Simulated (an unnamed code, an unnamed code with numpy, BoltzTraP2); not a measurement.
# What limits the mobility in LuAlN2 (invented, alpha-NaFeO2 type)

Aim: how strongly do carriers in LuAlN2 (invented, alpha-NaFeO2 type) couple to the lattice, and what mobility can be expected? The cell was relaxed beforehand at this level; its volume lies 9.8 % over that of the starting entry.

Method: DFT PBE, scalar-relativistic, plane waves, PAW, in the unnamed code.

Report form: the programs' logs are mostly left out.

### 1. Set-up

It takes space group R-3m (No. 166, trigonal). The conventional cell has a = 3.164 Å, b = 3.164 Å, c = 15.260 Å, α = 90.00°, β = 90.00°, γ = 120.00°. Nearest to Al lie 6 N at 2.15 Å. Nearest to Lu lie 6 N at 2.31 Å. Nearest to N lie 3 Al at 2.15 Å and 3 Lu at 2.31 Å. Farther neighbours and most contacts between anions are not listed.

### 2. Tighter thresholds

The runs that follow take small differences, which need a base closer to rest than an ordinary relaxation gives.

The input, input.yaml:

```yaml
crystal:
  lattice:
    - [1.5821895508, 0.9134777332, 5.0866159749]
    - [-1.5821895508, 0.9134777332, 5.0866159749]
    - [0.0, -1.826954956, 5.0866160665]
  atoms:
    - { symbol: Al, position: [1.0, 0.0, 0.0] }
    - { symbol: Lu, position: [0.5, 0.5, 0.5] }
    - { symbol: "N", position: [0.2594544134, 0.2594544134, 0.2594544134] }
    - { symbol: "N", position: [0.7405455866, 0.7405455866, 0.7405455866] }
kpoints:
  mp_grid: { grid: [12, 12, 12] }
hamiltonian:
  xc: pbe
scf:
  occupations: { method: fixed }
output:
  forces: true
  stress: true
  eigenvalues: true
relax:
  adjacent_minimum: "off"
  f_tol: 0.001
  max_steps: 60
  cell: { stress_tol: 0.01 }
```

The run is started by

```console
dft run input.yaml --threads 2 --pin off --max-ram 5120MiB --backend cpu --events-out ev --progress --plain --runs-dir out
```

The job ended after 8.3 s (2 threads of AMD EPYC 9R45, shared host; peak memory 0.51 GiB; 16 s of CPU time).

Little changed from the start: no atom moved by 0.005 Å and no cell edge by 0.1 %.

This step gave:

```yaml
free_energy: -16043.0995 eV
pressure: -0.003515 GPa
energy_per_atom: -4010.7749 eV
volume_per_atom: 11.03 Å³
vbm_k: 0, 0, 0
cbm_k: 0, -0.5, -0.5
gap_on_the_ground_state_mesh: 0.6910 eV
direct_gap_on_the_ground_state_mesh: 2.209 eV
```

### 3. Curvature at the band edges

Central differences along 13 directions give the curvature at each extremum. Two step lengths are used, which the caption names.

The input, input.yaml:

```yaml
crystal:
  lattice:
    - [1.582237731, 0.91350555, 5.0867876139]
    - [-1.582237731, 0.91350555, 5.0867876139]
    - [0.0, -1.8270105897, 5.0867877055]
  atoms:
    - { symbol: Al, position: [1.0, 0.0, 0.0] }
    - { symbol: Lu, position: [0.5, 0.5, 0.5] }
    - { symbol: "N", position: [0.2594583933, 0.2594583933, 0.2594583933] }
    - { symbol: "N", position: [0.7405416067, 0.7405416067, 0.7405416067] }
kpoints:
  mp_grid: { grid: [12, 12, 12] }
hamiltonian:
  xc: pbe
scf:
  occupations: { method: gaussian, width: 0.01 }
  n_extra_bands: 10
output:
  eigenvalues: true
  eigenstates:
    kpoints:
      - [0.0, -0.5, -0.5]
      - [0.002014568, -0.502014568, -0.5]
      - [0.001163111, -0.498836889, -0.502326222]
      - [0.006476699, -0.493523301, -0.493523301]
      - [0.002246958, -0.50060207, -0.501644887]
      - [0.00060207, -0.502246958, -0.498355113]
      - [0.006004232, -0.496844797, -0.495420282]
      - [-0.003155203, -0.506004232, -0.504579718]
      [... 98 more points cut here ...]
checkpoint:
  read: start.run
  write: ck
  compress: false
  write_wavefunctions: false
  write_every: 100000
```

The job ended after 3.4 s (2 threads; peak memory 0.5 GiB).

This step gave:

```
gap                             : 0.691 eV
least direct gap at the extrema : 2.208 eV
```

Principal masses from central differences at 0.008 and 0.03 1/Å; none where several bands meet, where no mass tensor could be fitted or where the gap at the point is too small for a parabola. Band extrema:

| band | point | k1 | k2 | k3 | valleys in the zone | degeneracy | E - E_VBM (eV) | direct gap there (eV) | m1 (m_e) | m2 (m_e) | m3 (m_e) | DOS mass of one valley (m_e) | conductivity mass (m_e) | non-parabolicity (1/eV) |
| --- | --- | --- | --- | --- | --- | --- | --- | --- | --- | --- | --- | --- | --- | --- |
| conduction | F | 0 | -0.5 | -0.5 | 3 | 1 | 0.691 | 2.208 | 0.194 | 0.238 | 1.22 | 0.383 | 0.295 | - |
| valence | Γ | 0 | 0 | 0 | 1 | 1 | 0 | 2.731 | 0.19 | 0.858 | 0.86 | 0.519 | 0.395 | - |

The refined gap is 0.691 eV, within a few meV of the value on the ground-state mesh. Spin–orbit coupling is left out, and with these heavy atoms it can move the edges and change the masses.

### 4. Deformation potentials

Levels of different cells share no zero. Differences between bands need none; single edges are taken against a deep semicore band.

This step: DFT PBE, scalar-relativistic, plane waves, PAW (unnamed code with numpy post-processing).

This step gave:

* modulus for uniform scaling (Voigt): 198 GPa
* conduction volume potential: 5.372 eV, from the deepest semicore band
* valence volume potential: 1.268 eV, from the deepest semicore band
* longitudinal constants: 374.7, 374.7, 438 GPa, along x, y and z of the run's Cartesian frame, ions relaxed
* effective acoustic potentials: 5.14, 1.8 eV, electrons and holes, as the scattering model takes them: the volume part, with a shear part where a uniaxial potential or b and d were obtained; below cubic symmetry the r.m.s. over the strain directions that were run, each counted once
* bulk modulus: 197.9 GPa
* volume deformation potential of the gap: 4.104 eV, dE_gap/dlnV
* pressure coefficient of the gap: -20.7 meV/GPa

Central differences at +-0.005; hydro per unit volume strain; mean over a degenerate set; potential at the nuclei: smooth potential under a Gaussian of 0.2 Å, mean over atoms; neither reference gives absolute potentials. Deformation, by row:

| strain | band | point | kx (Å⁻¹) | ky (Å⁻¹) | kz (Å⁻¹) | dE/d(strain), from the electrostatic potential at the nuclei (eV) | the same from the deepest semicore band (eV) | lowest branch less the mean (eV) | highest branch less the mean (eV) |
| --- | --- | --- | --- | --- | --- | --- | --- | --- | --- |
| hydro | conduction | F | 0.993 | 0.573 | -0.412 | - | 5.372 | - | - |
| hydro | valence | Γ | 0 | 0 | 0 | - | 1.268 | - | - |
| xx | conduction | F | 0.993 | 0.573 | -0.412 | - | 5.621 | - | - |
| xx | conduction | F | 0 | -1.146 | -0.412 | - | 7.635 | - | - |
| xx | valence | Γ | 0 | 0 | 0 | - | 2.388 | - | - |
| zz | conduction | F | 0.993 | 0.573 | -0.412 | - | 3.526 | - | - |
| zz | valence | Γ | 0 | 0 | 0 | - | -0.879 | - | - |

One per cent more volume, by uniform scaling, moves the gap of 0.69 eV by +41 meV.

### 5. Linear response at Γ

Polar scattering is set by the two dielectric constants and the longitudinal optical modes, which linear response at the zone centre gives.

This step: DFT PBE, scalar-relativistic, plane waves, PAW (unnamed code).

input.yaml, the sections that differ from step 3:

```yaml
scf:
  occupations: { method: fixed }
output:
  eigenvalues: true
phonons:
  method: dfpt
  dielectric: true
  rigid_motions: translations
# crystal, kpoints, hamiltonian: as in step 3
# checkpoint: removed
```

Elapsed: 3.6 min, on 2 threads; peak memory 2.2 GiB; 7.2 min of CPU time.

Numbers from this step:

- CBM k: -0.5, -0.5, 0
- point group: -3m

ε∞:

```
7.99 0.00 0.00
0.00 7.99 0.00
0.00 0.00 7.98
```

ε₀ (ions relaxed, fixed cell):

```
33.28  0.00  0.00
 0.00 33.28  0.00
 0.00  0.00 39.45
```

Born charge (rows field, columns displacement) (e), principal values of the symmetric part by kind of site:

| atom | atoms with these values | low | middle | high | mean |
| --- | --- | --- | --- | --- | --- |
| Al1 | 1 | 3.02 | 3.02 | 3.54 | 3.19 |
| Lu2 | 1 | 3.85 | 4.16 | 4.16 | 4.06 |
| N3 | 2 | -3.69 | -3.59 | -3.59 | -3.62 |

In full for Al1:

```
3.02 0.00 0.00
0.00 3.02 0.00
0.00 0.00 3.54
```

Transverse modes. Lines of the infrared spectrum (strongest = 100):

| position (cm⁻¹) | label | IR intensity ((D/A)^2/amu), degenerate modes summed, relative |
| --- | --- | --- |
| 151 | Eu | 0.7 |
| 265 | A2u | 38 |
| 321 | Eu | 100 |
| 434 | Eg | 0.0 |
| 460 | A2u | 17 |
| 633 | A1g | 0.0 |

No LO-TO term; unit eigenvectors of the mass-weighted matrix. Modes at Γ, with each element's share of the kinetic energy:

| mode | frequency (cm⁻¹) | symmetry | Al % | Lu % | N % |
| --- | --- | --- | --- | --- | --- |
| 1 | 0.0 | - | 12 | 76 | 12 |
| 2 | 0.0 | - | 12 | 76 | 12 |
| 3 | 0.0 | - | 12 | 76 | 12 |
| 4 | 150.9 | Eu | 68 | 21 | 11 |
| 5 | 150.9 | Eu | 68 | 21 | 11 |
| 6 | 265.4 | A2u | 1 | 16 | 83 |
| 7 | 320.6 | Eu | 21 | 3 | 76 |
| 8 | 320.6 | Eu | 21 | 3 | 76 |
| 9 | 434.5 | Eg | 0 | 0 | 100 |
| 10 | 434.5 | Eg | 0 | 0 | 100 |
| 11 | 460.0 | A2u | 87 | 8 | 5 |
| 12 | 633.2 | A1g | 0 | 0 | 100 |

Displacements in mode 5 (150.9 cm⁻¹), the largest set to 1:
```
Al1 -0.83  1.00  0.00
Lu2  0.18 -0.22  0.00
N3  -0.33  0.40  0.00
N4  -0.33  0.40  0.00
```

Displacements in mode 8 (320.6 cm⁻¹), the largest set to 1:
```
Al1 -0.21 -0.53  0.00
Lu2 -0.03 -0.08  0.00
N3   0.40  1.00  0.00
N4   0.40  1.00  0.00
```

The ions raise the dielectric constant from 7.99 to 35.3, as means over the axes. At Γ itself the modes leave out the LO-TO term; with it the longitudinal polar modes lie above their transverse partners.

### 6. Polaron and mobility models

The masses and dielectric data now enter closed formulas: Feynman's polaron for polar coupling, and, with the potentials and the stiffness, relaxation times for acoustic, polar and impurity scattering.

This step: DFT PBE, scalar-relativistic, plane waves, PAW (unnamed code with numpy post-processing).

Numbers from this step:

* electron hydrogenic level: 3.22 meV, effective-mass donor or acceptor, conductivity mass and static constant
* electron bohr radius: 63.3 Å
* hole hydrogenic level: 4.3 meV, effective-mass donor or acceptor, conductivity mass and static constant
* hole bohr radius: 47.4 Å
* Fröhlich estimate of the gap shift: -136.1 meV, zero-point, weak-coupling estimate
* Wannier exciton binding: 36, 1.84 meV, with eps_inf and with eps_static

Parabolic valleys; elastic rates added, polar scattering with in-scattering (Rode's ladder). Electrons at 300 K, model:

| n = N_ionised (cm^-3) | mobility (cm²/Vs) | \|S\| (uV/K) | conductivity (S/cm) | power factor (uW/cm K²) |
| --- | --- | --- | --- | --- |
| 1.00e15 | 669 | 1015 | 0.107 | 0.11 |
| 1.00e16 | 666 | 817 | 1.07 | 0.712 |
| 1.00e17 | 648 | 620 | 10.4 | 3.99 |
| 1.00e18 | 572 | 426 | 91.6 | 16.6 |
| 1.00e19 | 402 | 234 | 644 | 35.2 |
| 1.00e20 | 218 | 79 | 3490 | 21.6 |

Parabolic valleys; elastic rates added, polar scattering with in-scattering (Rode's ladder). Holes at 300 K, model:

| n = N_ionised (cm^-3) | mobility (cm²/Vs) | \|S\| (uV/K) | conductivity (S/cm) | power factor (uW/cm K²) |
| --- | --- | --- | --- | --- |
| 1.00e15 | 453 | 960 | 0.0725 | 0.0669 |
| 1.00e16 | 451 | 762 | 0.723 | 0.42 |
| 1.00e17 | 441 | 565 | 7.06 | 2.25 |
| 1.00e18 | 391 | 371 | 62.7 | 8.61 |
| 1.00e19 | 261 | 180 | 418 | 13.5 |
| 1.00e20 | 159 | 56 | 2550 | 7.86 |

Isotropic Froehlich model, one effective LO mode; binding, v, w, mass and radius near 0 K, while the mobility takes v and w at 300 K. Polarons, by row:

| carrier | Froehlich alpha | alpha hw (meV) | Feynman binding energy (meV) | v | w | model mass v²/w² (band masses) | radius (Å) | Hellwarth mobility at 300 K (cm²/Vs) |
| --- | --- | --- | --- | --- | --- | --- | --- | --- |
| electron | 0.779 | 62.9 | 63.8 | 3.03 | 2.85 | 1.13 | 32 | 230 |
| hole | 0.906 | 73.2 | 74.4 | 3.05 | 2.83 | 1.16 | 25.4 | 144 |

300 K, model. Mobility against carriers; values in cm²/Vs:

| carriers (cm^-3) | electron, mobility | hole, mobility |
| --- | --- | --- |
| 1.0e15 | 669 | 453 |
| 1.0e16 | 666 | 451 |
| 1.0e17 | 648 | 441 |
| 1.0e18 | 572 | 391 |
| 1.0e19 | 402 | 261 |
| 1.0e20 | 218 | 159 |

Models at n = N_ionised = 1e16 cm^-3; no intervalley or optical deformation scattering. Table of electron mobility by temperature; values in cm²/Vs:

| temperature (K) | Hellwarth polaron | acoustic | polar optical | impurity | total |
| --- | --- | --- | --- | --- | --- |
| 100 | 46900 | 68000 | 4.2e5 | 1.3e5 | 30500 |
| 150 | 2980 | 37000 | 19000 | 2.1e5 | 10600 |
| 200 | 800 | 24000 | 3870 | 3.0e5 | 3160 |
| 300 | 230 | 13100 | 713 | 5.1e5 | 666 |
| 400 | 127 | 8500 | 286 | 7.4e5 | 274 |
| 500 | 89.1 | 6080 | 162 | 9.8e5 | 157 |
| 700 | 59.6 | 3670 | 84.6 | 1.5e6 | 82.6 |

Models at n = N_ionised = 1e16 cm^-3; no intervalley or optical deformation scattering. The hole mobility by temperature; values in cm²/Vs:

| temperature (K) | Hellwarth polaron | acoustic | polar optical | impurity | total |
| --- | --- | --- | --- | --- | --- |
| 100 | 29400 | 2.6e5 | 2.7e5 | 1.1e5 | 47400 |
| 150 | 1860 | 1.4e5 | 12200 | 1.8e5 | 9840 |
| 200 | 500 | 92800 | 2490 | 2.6e5 | 2350 |
| 300 | 144 | 50500 | 458 | 4.3e5 | 451 |
| 400 | 79.1 | 32800 | 183 | 6.2e5 | 182 |
| 500 | 55.8 | 23500 | 104 | 8.3e5 | 103 |
| 700 | 37.4 | 14200 | 54.4 | 1.3e6 | 54.1 |

Formulas: α = (e²/4πε₀ħ)(1/ε∞ − 1/ε₀)√(m/2ħω) with the density-of-states mass of one valley; Feynman's variational v and w at temperature (Ōsaka), with Hellwarth's mobility on the conductivity mass; acoustic rate ∝ D² kT g(E)/C; Brooks–Herring impurities; elastic rates added at each energy, and the polar term solved with its in-scattering on Rode's ladder of energies E ± ħω; hydrogenic level 13.6 eV · m/ε₀² on the conductivity mass. The relaxation-time rows were computed again from the same inputs, since a first pass had left out the in-scattering and read low.

The models took:

| Property | Result |
| --- | --- |
| masses from | DFT PBE, scalar-relativistic, plane waves, PAW  |
| coupling from | DFT PBE, scalar-relativistic, plane waves, PAW  |
| ε∞ | 7.986  |
| ε static | 35.33  |
| LO energy | 80.77 meV, effective (Hellwarth-Biaggio B) |
| longitudinal modulus | 395.8 GPa |
| potential reference | deepest semicore band  |
| electron DOS mass | 0.383 m_e, one valley and band |
| electron conductivity mass | 0.295 m_e |
| electron valleys or bands | 3  |
| electron deformation potential | 5.14 eV (0.5 at least) |
| hole DOS mass | 0.519 m_e, one valley and band |
| hole conductivity mass | 0.395 m_e |
| hole valleys or bands | 1  |
| hole deformation potential | 1.8 eV (0.5 at least) |

### 7. Outcome

* electron polaron: α = 0.779, binding 63.8 meV, Hellwarth mobility (polar modes) 230 cm²/Vs at 300 K
* hole polaron: α = 0.906, binding 74.4 meV, Hellwarth mobility (polar modes) 144 cm²/Vs at 300 K
* electron mobility, model, 300 K, 1e17 cm⁻³: 648 cm²/Vs
* hole mobility, model, 300 K, 1e17 cm⁻³: 441 cm²/Vs
* electron hydrogenic level: 3.22 meV, effective-mass donor or acceptor, conductivity mass and static constant
* electron bohr radius: 63.3 Å
* hole hydrogenic level: 4.3 meV, effective-mass donor or acceptor, conductivity mass and static constant
* hole bohr radius: 47.4 Å
* Fröhlich estimate of the gap shift: -136.1 meV, zero-point, weak-coupling estimate
* Wannier exciton binding: 36, 1.84 meV, with eps_inf and with eps_static

In words: The relaxation-time mobilities include in-scattering, computed again from the inputs after a first pass without it. Both carriers couple weakly to the polar modes (α under 1), and a band picture holds. The continuum model cannot tell whether a carrier traps itself on a few atoms, as holes do in many halides and oxides. Two models stand side by side: the polaron model dresses the carrier and counts polar modes alone, while the relaxation-time model keeps the bare mass and adds acoustic and impurity scattering, so their mobilities need not agree. Hellwarth's formula also reads low where kT is well under the phonon energy, by about 3kT/2ħω. For electrons at 300 K and 1e16 cm⁻³ the polar optical scattering limits the model's mobility. For holes at 300 K and 1e16 cm⁻³ the polar optical scattering limits the model's mobility. The masses differ strongly by direction, which one averaged mobility hides. These are closed-form models on parabolic, isotropic bands, good for trends. They leave out intervalley, optical deformation and piezoelectric scattering, so where polar coupling is weak the mobilities can be several times too high, for holes up to ten times. Semilocal functionals usually give gaps that are too small, and light masses that are too light along with them. Spin–orbit coupling is left out, which can shift and split bands of the heavier elements. The structure was built on a prototype and is not known to exist; its stability against other structures was not tested.

[Launcher and loader lines and one remark on files are left out of these logs.]

[Logs are printed without paths, hosts, clocks, repeated set-up lines and the standing remarks that a program may print on its own settings, such as how far it seeks lower states.]

[Hosts, paths, dates, database ids (printed as entryN), source tags and the programs' standing remarks are cut or masked in the printed files.]
